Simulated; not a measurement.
# Scatterers in a linear Hf chain, part 2 of 6

Which defect blocks the current most, and in which spin?

DFT PBE, plane waves, PAW; relaxation of a chain's period (the session's first sound run).

So far, absolute moment (μB): step 2 (relaxation of atoms and period) 0.169.

**3. Bands of the perfect wire**

This step: DFT PBE, plane waves, PAW; channels and complex bands of a perfect chain.

At the relaxed period the Bloch states of the perfect chain are found at each energy: those that move forward count the open channels, and those that decay describe how a disturbance dies away inside the wire itself. An energy step of 0.035 eV is under the 0.039 eV that the program asks for its thermal average at 300 K.

File input.yaml:

```yaml
crystal:
  lattice:
    - [7.5, 0.0, 0.0]
    - [0.0, 7.5, 0.0]
    - [0.0, 0.0, 2.6002425028]
  atoms:
    - { symbol: Hf, position: [0.5, 0.5, 0.0], spin: 0.06 }
magnetization:
  spin_polarized: true
kpoints:
  mp_grid: { grid: [1, 1, 31] }
scf:
  occupations: { method: fermi_dirac, width: 0.05 }
hamiltonian:
  xc: pbe
output:
  transmission:
    e_range: [-2, 2]
    de: 0.035
    kmesh: [1, 1]
    reduced_basis: true
    leads: [[0, 0]]
```

On the command line:

```bash
> dft run input.yaml --threads 4 --pin off --max-ram 8192MiB --backend cpu --events-out ev --progress --plain --runs-dir out
```

Numbers of over 12 decimals in the logs are rounded to 6 here.

Log:

```text
[...]
Crystal: 1 atoms, lattice volume = 146.264 Å³
Basis set: ecut = 420 eV, 2873 PW (Γ)
Bands: 18, of which v1, the nominal top of the filled ones, is band 13 counted from 1 (12 counted from 0)
Symmetry: 16 space group operations
[...]
k-points: 16 of 31
[...]
Starting moments: Σ|m| = 0.06 μB on 1 of 1 site
[...]
SCF iter   1: F=—  HF=-15717.082336 eV  |F-HF|=—  |Δ(HF+E_count)|=         —  Δρ=1.50e-2 (↑1.49e-2 ↓1.50e-2)  dr2=2.18e0  dr2_m=1.96e-4  M=0.026 μB ∫|m|=0.026 μB  β_m=0.30  ethr=3.10e-3  ⟨swp⟩=5.8  Hψ=2569  notcnv=0
[...]
SCF iter  18: F=-15717.178241 eV  HF=-15717.178241 eV  |F-HF|=9.09e-12  |Δ(HF+E_count)|=  1.04e-10  Δρ=3.59e-8 (↑3.04e-8 ↓3.59e-8)  dr2=2.70e-13  dr2_m=1.44e-12  M=0.215 μB ∫|m|=0.215 μB  ethr=1.00e-12  ⟨swp⟩=2.2  Hψ=1547  notcnv=0
SCF 1 converged in 18 iterations: F = -15717.178241 eV  dr2 = 2.70e-13
[...]
the search or the solves at the SCF's close seem to have found levels that the self-consistency loop had missed (the run counts 2). By its estimate they hold under 1e-12 electrons; where the run keeps them, the occupations were computed again with them
transmission: 8 of 48 steps passed
transmission: 12 of 48 steps passed
[...]
transmission: 48 of 48 steps passed
SCF converged after 18 iterations
Magnetization: 0.2151 μB (13.1075 up, 12.8925 down)
Absolute magnetization: 0.2160 μB (∫|ρ↑−ρ↓|, with the PAW one-centre terms)
[...]
Per-site moments (μB) at R_I (Å): [(0.076378, 1.072600032405)]
Free energy (F): -15717.178241 eV
[...]
Internal energy: -15717.156991 eV  (E = F + TS)
E sigma→0 (E₀):  -15717.167616 eV
Entropy (-TS):   -0.021250 eV (-21.250 meV/atom)
Fermi energy:    0.353833 eV
[...]
--- Band table (eV; the first three rows and the last of 32) ---
  k-point 0 ↑: bands = [... 9 lower, -12.1562, -11.9464, -3.5720, -0.7210, 0.2671, 0.4974, 1.4653, 1.4653, ... 1 higher]
  k-point 1 ↑: bands = [... 9 lower, -12.1549, -11.9497, -3.5144, -0.6790, 0.2839, 0.5136, 1.4603, 1.4603, ... 1 higher]
  k-point 2 ↑: bands = [... 9 lower, -12.1510, -11.9592, -3.3461, -0.5508, 0.3339, 0.5619, 1.4415, 1.4415, ... 1 higher]
  k-point 15 ↓: bands = [... 9 lower, -11.9997, -11.9997, -1.0035, -1.0035, 2.0063, 2.6561, 2.6995, 3.9509, ... 1 higher]
--- Transmission ---
  basis      : 497 plane waves across, 4 finite elements along
  points     : 1, standing for a mesh of 1 x 1
  filling    : by the input's occupations and mesh, since the crystals that have channels conduct as metals do. If one of these is a semiconductor, that mesh has misplaced its level
  energies   : 115 from -2.000000 to 1.990000 eV about the Fermi level, 0.035000 eV apart; the leads are filled to 0.000000 eV, and channels, transmission and decay are at -0.005000 eV
  crystal 0  : Hf1, at the sites [0, 0], period 2.6002 Å: whole cells are its period
    offset         : up to 0.0000 Å between an atom of the period and one for which it stands
    filled         : 11.8 meV over the level at which it is neutral
    channels       : 5.000000e0 up, 4.000000e0 down
    conductance    : 6.1811e14 S/m² at 300 K; may be off by some 0.0 % by where its bands' edges are placed, 0.2 % from the distance to neutral
```

Run time: 51 s. Hardware: 4 threads of Arm Neoverse N1, shared host; peak memory 0.57 GiB; 3.1 min of CPU time.

Numbers from this step:

| Item | Value |
| --- | --- |
| energy at zero smearing | -15717.1676 eV |
| total moment | 0.2151 μB |
| absolute moment | 0.2160 μB |
| channels at the energy nearest the Fermi level, spin up | 5 |
| channels at the energy nearest the Fermi level, spin down | 4 |
| conductance of the lead as this run defines it | 4.487 G₀ |
| band gap | 0 eV |

Table of open channels of the lead by energy, zero at the Fermi level:

| energy (eV) | spin up | spin down |
| --- | --- | --- |
| -2.000 | 1 | 1 |
| -1.895 | 1 | 1 |
| -1.790 | 1 | 1 |
| -1.685 | 1 | 1 |
| -1.615 | 1 | 1 |
| -1.510 | 1 | 1 |
| -1.405 | 3 | 1 |
| -1.300 | 3 | 3 |
| -1.195 | 3 | 3 |
| -1.090 | 3 | 3 |
| -0.985 | 4 | 3 |
| -0.915 | 4 | 4 |
| -0.810 | 4 | 4 |
| -0.705 | 4 | 4 |
| -0.600 | 4 | 4 |
| -0.495 | 4 | 4 |
| -0.390 | 4 | 4 |
| -0.285 | 4 | 4 |
| -0.215 | 4 | 4 |
| -0.110 | 4 | 4 |
| -0.005 | 5 | 4 |
| 0.100 | 5 | 4 |
| 0.205 | 6 | 5 |
| 0.310 | 6 | 6 |
| 0.415 | 6 | 6 |
| 0.485 | 6 | 6 |
| 0.590 | 6 | 6 |
| 0.695 | 6 | 6 |
| 0.800 | 6 | 6 |
| 0.905 | 6 | 6 |
| 1.010 | 6 | 6 |
| 1.115 | 4 | 6 |
| 1.185 | 4 | 6 |
| 1.290 | 4 | 4 |
| 1.395 | 4 | 4 |
| 1.500 | 4 | 4 |
| 1.605 | 3 | 4 |
| 1.710 | 3 | 3 |
| 1.815 | 3 | 3 |
| 1.885 | 3 | 3 |

Spin up; the slowest values at each energy, most degenerate partners merged, listed up to 1.5 1/Å. Table of Im kz of the slowest decaying states by energy, zero at the Fermi level:

| energy (eV) | decay 1 (Å⁻¹) | decay 2 (Å⁻¹) | decay 3 (Å⁻¹) | decay 4 (Å⁻¹) |
| --- | --- | --- | --- | --- |
| -2.0000 | 0.320 | 0.386 | 0.792 | 0.846 |
| -1.7550 | 0.240 | 0.326 | 0.743 | 0.800 |
| -1.5100 | 0.110 | 0.257 | 0.690 | 0.750 |
| -1.2650 | 0.168 | 0.631 | 0.696 | 0.975 |
| -0.9850 | 0.555 | 0.628 | 0.932 | 1.05 |
| -0.7400 | 0.476 | 0.559 | 0.893 | 1.02 |
| -0.4950 | 0.379 | 0.479 | 0.851 | 0.990 |
| -0.2500 | 0.242 | 0.379 | 0.806 | 0.957 |
| -0.0050 | 0.235 | 0.758 | 0.922 | 1.14 |
| 0.2400 | 0.703 | 0.886 | 1.11 | 1.24 |
| 0.4850 | 0.641 | 0.848 | 1.08 | 1.22 |
| 0.7650 | 0.552 | 0.803 | 1.04 | 1.19 |
| 1.0100 | 0.431 | 0.761 | 1.01 | 1.16 |
| 1.2550 | 0.296 | 0.716 | 0.971 | 1.13 |
| 1.5000 | 0.342 | 0.669 | 0.934 | 1.10 |
| 1.7450 | 0.0949 | 0.361 | 0.617 | 0.896 |

Spin down; the slowest values at each energy, most degenerate partners merged, listed up to 1.5 1/Å. The Im kz of the slowest decaying states by energy, zero at the Fermi level:

| energy (eV) | decay 1 (Å⁻¹) | decay 2 (Å⁻¹) | decay 3 (Å⁻¹) | decay 4 (Å⁻¹) |
| --- | --- | --- | --- | --- |
| -2.0000 | 0.341 | 0.415 | 0.832 | 0.856 |
| -1.7550 | 0.269 | 0.358 | 0.787 | 0.811 |
| -1.5100 | 0.165 | 0.293 | 0.737 | 0.763 |
| -1.2650 | 0.214 | 0.684 | 0.710 | 0.990 |
| -0.9850 | 0.0536 | 0.616 | 0.643 | 0.949 |
| -0.7400 | 0.548 | 0.577 | 0.910 | 1.03 |
| -0.4950 | 0.469 | 0.500 | 0.870 | 0.997 |
| -0.2500 | 0.370 | 0.407 | 0.827 | 0.964 |
| -0.0050 | 0.228 | 0.280 | 0.780 | 0.930 |
| 0.2400 | 0.729 | 0.894 | 1.12 | 1.25 |
| 0.4850 | 0.671 | 0.857 | 1.09 | 1.23 |
| 0.7650 | 0.592 | 0.812 | 1.05 | 1.20 |
| 1.0100 | 0.498 | 0.770 | 1.02 | 1.17 |
| 1.2550 | 0.231 | 0.726 | 0.985 | 1.14 |
| 1.5000 | 0.324 | 0.679 | 0.949 | 1.11 |
| 1.7450 | 0.0473 | 0.352 | 0.629 | 0.911 |

By hand: the program gives 6.1811 × 10^14 S/m² over the cell's cross-section of 56.25 Å² = 5.625 × 10^-19 m², so one cell conducts 3.477 × 10^-4 S. Divided by G0 = 2e²/h = 7.748 × 10^-5 S this is 4.49 G0, a resistance of 2.88 kΩ.

At the computed energy nearest the Fermi level there are 5 spin-up and 4 spin-down channels, and the thermal average gives 4.49 G₀.

**4. Relaxing the junction, 12 atoms, defect one Hf replaced by Sb**

This step: DFT PBE, plane waves, PAW; relaxation of a junction in a chain, ends held.

System of this step: linear Hf chain, one Hf replaced by Sb. The cell holds 12 atoms: 11 Hf and 1 Sb. Its edges and angles: a = 7.500 Å, b = 7.500 Å, c = 30.555 Å, α = 90.0°, β = 90.0°, γ = 90.0°. Regions: held atoms, 7 atoms (7 Hf); free atoms, 5 atoms (4 Hf and 1 Sb). Vacuum lies along a and b. The structure's axis is c.

5 atoms at the defect are free to relax, while 7 stay where the perfect chain has them, so that the ends still repeat as a lead.

File input.yaml:

```yaml
crystal:
  lattice:
    - [7.5, 0.0, 0.0]
    - [0.0, 7.5, 0.0]
    - [0.0, 0.0, 30.5549100335]
  atoms:
    - { symbol: Hf, position: [0.5, 0.5, 0.0], spin: 0.06 }
    - { symbol: Hf, position: [0.5, 0.5, 0.085100643], spin: 0.06 }
    - { symbol: Hf, position: [0.5, 0.5, 0.170201287], spin: 0.06 }
    - { symbol: Hf, position: [0.5, 0.5, 0.25530193], spin: 0.06 }
    - { symbol: Hf, position: [0.5, 0.5, 0.340402574], spin: 0.06 }
    - { symbol: Hf, position: [0.5, 0.5, 0.425503217], spin: 0.06 }
    - { symbol: Sb, position: [0.5, 0.5, 0.5] }
    - { symbol: Hf, position: [0.5, 0.5, 0.574496783], spin: 0.06 }
    - { symbol: Hf, position: [0.5, 0.5, 0.659597426], spin: 0.06 }
    - { symbol: Hf, position: [0.5, 0.5, 0.74469807], spin: 0.06 }
    - { symbol: Hf, position: [0.5, 0.5, 0.829798713], spin: 0.06 }
    - { symbol: Hf, position: [0.5, 0.5, 0.914899357], spin: 0.06 }
magnetization:
  spin_polarized: true
kpoints:
  mp_grid: { grid: [1, 1, 2] }
scf:
  occupations: { method: fermi_dirac, width: 0.05 }
hamiltonian:
  xc: pbe
relax:
  constraints: [{ sites: [0, 1, 2, 3, 9, 10, 11] }]
  f_tol: 0.03
  max_steps: 40
```

Log:

```text
[...]
Crystal: 12 atoms, lattice volume = 1718.714 Å³
Basis set: ecut = 420 eV, 33703 PW (Γ), exchange–correlation on 108×108×432 points (8 copies of the dense FFT grid, shifted against one another)
Bands: 181, of which v1, the nominal top of the filled ones, is band 151 counted from 1 (150 counted from 0)
Symmetry: 16 space group operations
[...]
k-points: 2
[...]
Starting moments: Σ|m| = 0.66 μB on 11 of 12 sites
[...]
SCF iter   1: F=—  HF=-179369.582662 eV  |F-HF|=—  |Δ(HF+E_count)|=         —  Δρ=1.47e-2 (↑1.47e-2 ↓1.47e-2)  dr2=2.70e1  dr2_m=1.48e-3  M=0.375 μB ∫|m|=0.375 μB  β_m=0.30  ethr=3.10e-3  ⟨swp⟩=7.0  Hψ=2607  notcnv=0
[...]
SCF iter  22: F=-179370.464843 eV  HF=-179370.464843 eV  |F-HF|=1.22e-7  |Δ(HF+E_count)|=   1.16e-6  Δρ=1.98e-6 (↑1.98e-6 ↓1.92e-6)  dr2=2.43e-7  dr2_m=4.20e-8  M=1.851 μB ∫|m|=1.879 μB  ethr=2.08e-10  ⟨swp⟩=2.0  Hψ=2162  notcnv=0
[...]
SCF 1 converged in 22 iterations: F = -179370.464843 eV  dr2 = 2.43e-7
[...]
relax step   1: F+E_penalty+E_count = -179370.46484283 eV  Δ(F+E_penalty+E_count) = +0.000e0 eV  max|allowed force component| = 8.993e0 eV/Å  Δτ_max = 0.0000 Å  (22 SCF iters, dr2 threshold 2.25e-5 eV, accepted)
[...]
Starting moments: Σ|m| = 0.66 μB on 11 of 12 sites; this step starts from the density that it was given
[...]
SCF iter  13: F=-179372.525184 eV  HF=-179372.525184 eV  |F-HF|=5.26e-7  |Δ(HF+E_count)|=   5.28e-6  Δρ=3.67e-6 (↑3.61e-6 ↓3.67e-6)  dr2=7.08e-7  dr2_m=1.50e-7  M=3.255 μB ∫|m|=3.300 μB  ethr=7.91e-11  ⟨swp⟩=1.0  Hψ=2587  notcnv=0
SCF 2 converged in 13 iterations: F = -179372.525184 eV  dr2 = 7.08e-7
[...]
relax step   2: F+E_penalty+E_count = -179372.52518362 eV  Δ(F+E_penalty+E_count) = -2.060e0 eV  max|allowed force component| = 1.974e0 eV/Å  Δτ_max = 0.1950 Å  (13 SCF iters, dr2 threshold 1.00e-4 eV, accepted)
[...]
SCF iter  10: F=-179372.758060 eV  HF=-179372.758060 eV  |F-HF|=2.41e-7  |Δ(HF+E_count)|=   2.88e-6  Δρ=4.26e-6 (↑4.26e-6 ↓3.88e-6)  dr2=7.47e-7  dr2_m=2.02e-7  M=3.690 μB ∫|m|=3.754 μB  ethr=4.01e-10  ⟨swp⟩=1.0  Hψ=2131  notcnv=0
SCF 3 converged in 10 iterations: F = -179372.758060 eV  dr2 = 7.47e-7
relax step   3: F+E_penalty+E_count = -179372.75805972 eV  Δ(F+E_penalty+E_count) = -2.329e-1 eV  max|allowed force component| = 1.016e-1 eV/Å  Δτ_max = 0.0974 Å  (10 SCF iters, dr2 threshold 1.00e-4 eV, accepted)
SCF iter   1: F=—  HF=-179372.759152 eV  |F-HF|=—  |Δ(HF+E_count)|=         —  Δρ=1.01e-4 (↑1.01e-4 ↓9.06e-5)  dr2=5.73e-4  dr2_m=2.31e-6  M=3.689 μB ∫|m|=3.753 μB  β_m=0.65  ethr=4.52e-6  ⟨swp⟩=2.8  Hψ=994  notcnv=0  defer=2
[...]
SCF iter   2: F=—  HF=-179372.758526 eV  |F-HF|=—  |Δ(HF+E_count)|=   6.25e-4  Δρ=3.66e-5 (↑3.39e-5 ↓3.66e-5)  dr2=7.94e-5  dr2_m=1.85e-6  M=3.697 μB ∫|m|=3.761 μB  β_m=0.43  ethr=1.90e-7  ⟨swp⟩=2.2  Hψ=1441  notcnv=0  defer=2
[...]
spin=Collinear: Resta preconditioning applied to the charge; magnetization (m = ρ↑ − ρ↓) channel mixes plain (no charge-response kernel on spin).
SCF iter   3: F=—  HF=-179372.758507 eV  |F-HF|=—  |Δ(HF+E_count)|=   1.91e-5  Δρ=1.71e-5 (↑1.62e-5 ↓1.71e-5)  dr2=2.29e-5  dr2_m=8.25e-7  M=3.697 μB ∫|m|=3.761 μB  β_m=0.52  ethr=2.64e-8  ⟨swp⟩=2.0  Hψ=1324  notcnv=0  defer=2
[...]
SCF iter  16: F=-179372.758532 eV  HF=-179372.758532 eV  |F-HF|=6.69e-10  |Δ(HF+E_count)|=  5.24e-10  Δρ=1.10e-7 (↑1.10e-7 ↓5.81e-8)  dr2=9.34e-10  dr2_m=8.39e-11  M=3.706 μB ∫|m|=3.772 μB  ethr=7.74e-12  ⟨swp⟩=2.0  Hψ=1579  notcnv=0
SCF 4 converged in 16 iterations: F = -179372.758532 eV  dr2 = 9.34e-10
relax step   4: F+E_penalty+E_count = -179372.75853196 eV  Δ(F+E_penalty+E_count) = -4.722e-4 eV  max|allowed force component| = 3.178e-3 eV/Å  Δτ_max = 0.0050 Å  (16 SCF iters, accepted)
SCF converged after 16 iterations
Magnetization: 3.7058 μB (152.3529 up, 148.6471 down)
Absolute magnetization: 3.7896 μB (∫|ρ↑−ρ↓|, with the PAW one-centre terms)
[...]
Per-site moments (μB) at R_I (Å): [(0.123054, 1.072600), (0.105834, 1.072600), (0.144186, 1.072600), (0.138128, 1.031072), (0.083104, 0.991466), (0.084698, 0.991466), (0.029495, 1.061612), (0.084698, 0.991466), (0.083104, 0.991466), (0.138128, 1.031072), (0.144186, 1.072600), (0.105834, 1.072600)]
Free energy (F): -179372.758532 eV
[...]
Internal energy: -179372.564287 eV  (E = F + TS)
E sigma→0 (E₀):  -179372.661410 eV
Entropy (-TS):   -0.194245 eV (-16.187 meV/atom)
Fermi energy:    0.177463 eV
[...]
--- Forces (eV/Å), atoms counted from 1 ---
  atom   1  Hf     0.00000000     0.00000000     0.00000000
  atom   2  Hf    -0.00000000     0.00000000    -0.21179439
  atom   3  Hf     0.00000000     0.00000000     0.29414727
  atom   4  Hf    -0.00000000    -0.00000000    -1.43610252
  atom   5  Hf     0.00000000     0.00000000    -0.00083580
  atom   6  Hf     0.00000000     0.00000000     0.00317825
  atom   7  Sb     0.00000000     0.00000000     0.00000000
  atom   8  Hf     0.00000000     0.00000000    -0.00317825
  atom   9  Hf     0.00000000    -0.00000000     0.00083580
  atom  10  Hf    -0.00000000    -0.00000000     1.43610252
  atom  11  Hf     0.00000000    -0.00000000    -0.29414727
  atom  12  Hf    -0.00000000     0.00000000     0.21179439
  max |Σ_I F_I| component: 2.78e-17 eV/Å
--- Relaxed structure (4 steps of the walk, 4 accepted, 0 SCFs on fresh bases) ---
  F+E_penalty+E_count = -179372.75853196 eV   max|allowed force component| = 3.178e-3 eV/Å
  atoms:
    - { symbol: Hf, position: [0.5, 0.5, 0.0] }
    - { symbol: Hf, position: [0.5, 0.5, 0.085100643] }
    - { symbol: Hf, position: [0.5, 0.5, 0.170201287] }
    - { symbol: Hf, position: [0.5, 0.5, 0.25530193] }
    - { symbol: Hf, position: [0.5, 0.5, 0.337108] }
    - { symbol: Hf, position: [0.5, 0.5, 0.415771] }
    - { symbol: Sb, position: [0.5, 0.5, 0.5] }
    - { symbol: Hf, position: [0.5, 0.5, 0.584229] }
    - { symbol: Hf, position: [0.5, 0.5, 0.662892] }
    - { symbol: Hf, position: [0.5, 0.5, 0.74469807] }
    - { symbol: Hf, position: [0.5, 0.5, 0.829798713] }
    - { symbol: Hf, position: [0.5, 0.5, 0.914899357] }
```

Run time: 6.1 min. Hardware: 4 threads; peak memory 4.6 GiB.

Relaxation path:

| step | energy less that of the first step (eV) | largest force component (eV/Å) |
| --- | --- | --- |
| 1 | 0.0000 | 8.9934 |
| 2 | -2.0603 | 1.9738 |
| 3 | -2.2932 | 0.1016 |
| 4 | -2.2937 | 0.0032 |

Forces are held to the 16 operations that the run works with; a distortion that breaks them can't arise in this run.

The atoms that moved most (Å):

| atom | dx | dy | dz | length |
| --- | --- | --- | --- | --- |
| Hf8 | 0.000 | 0.000 | 0.297 | 0.297 |
| Hf6 | 0.000 | 0.000 | -0.297 | 0.297 |
| Hf9 | 0.000 | 0.000 | 0.101 | 0.101 |
| Hf5 | 0.000 | 0.000 | -0.101 | 0.101 |

Numbers from this step:

```
energy at zero smearing : -179372.6614 eV
total moment            : 3.706 μB
absolute moment         : 3.790 μB
```

Site moment by atom:

| atom | site moment (μB) |
| --- | --- |
| Hf1 | 0.123 |
| Hf2 | 0.106 |
| Hf3 | 0.144 |
| Hf4 | 0.138 |
| Hf5 | 0.083 |
| Hf6 | 0.085 |
| Sb7 | 0.029 |
| Hf8 | 0.085 |
| Hf9 | 0.083 |
| Hf10 | 0.138 |
| Hf11 | 0.144 |
| Hf12 | 0.106 |

The largest force component on a free atom ends at 0.003 eV/Å, under the limit of 0.03. Sb ends nearest to Hf at 2.57 Å and Hf at 2.57 Å.

[end of part 2 of 6]

[Logs are printed without paths, hosts, clocks, repeated set-up lines and the standing remarks that a program may print on its own settings, such as how far it seeks lower states.]

[Hosts, paths, dates, database ids (printed as entryN), source tags and the programs' standing remarks are cut or masked in the printed files.]
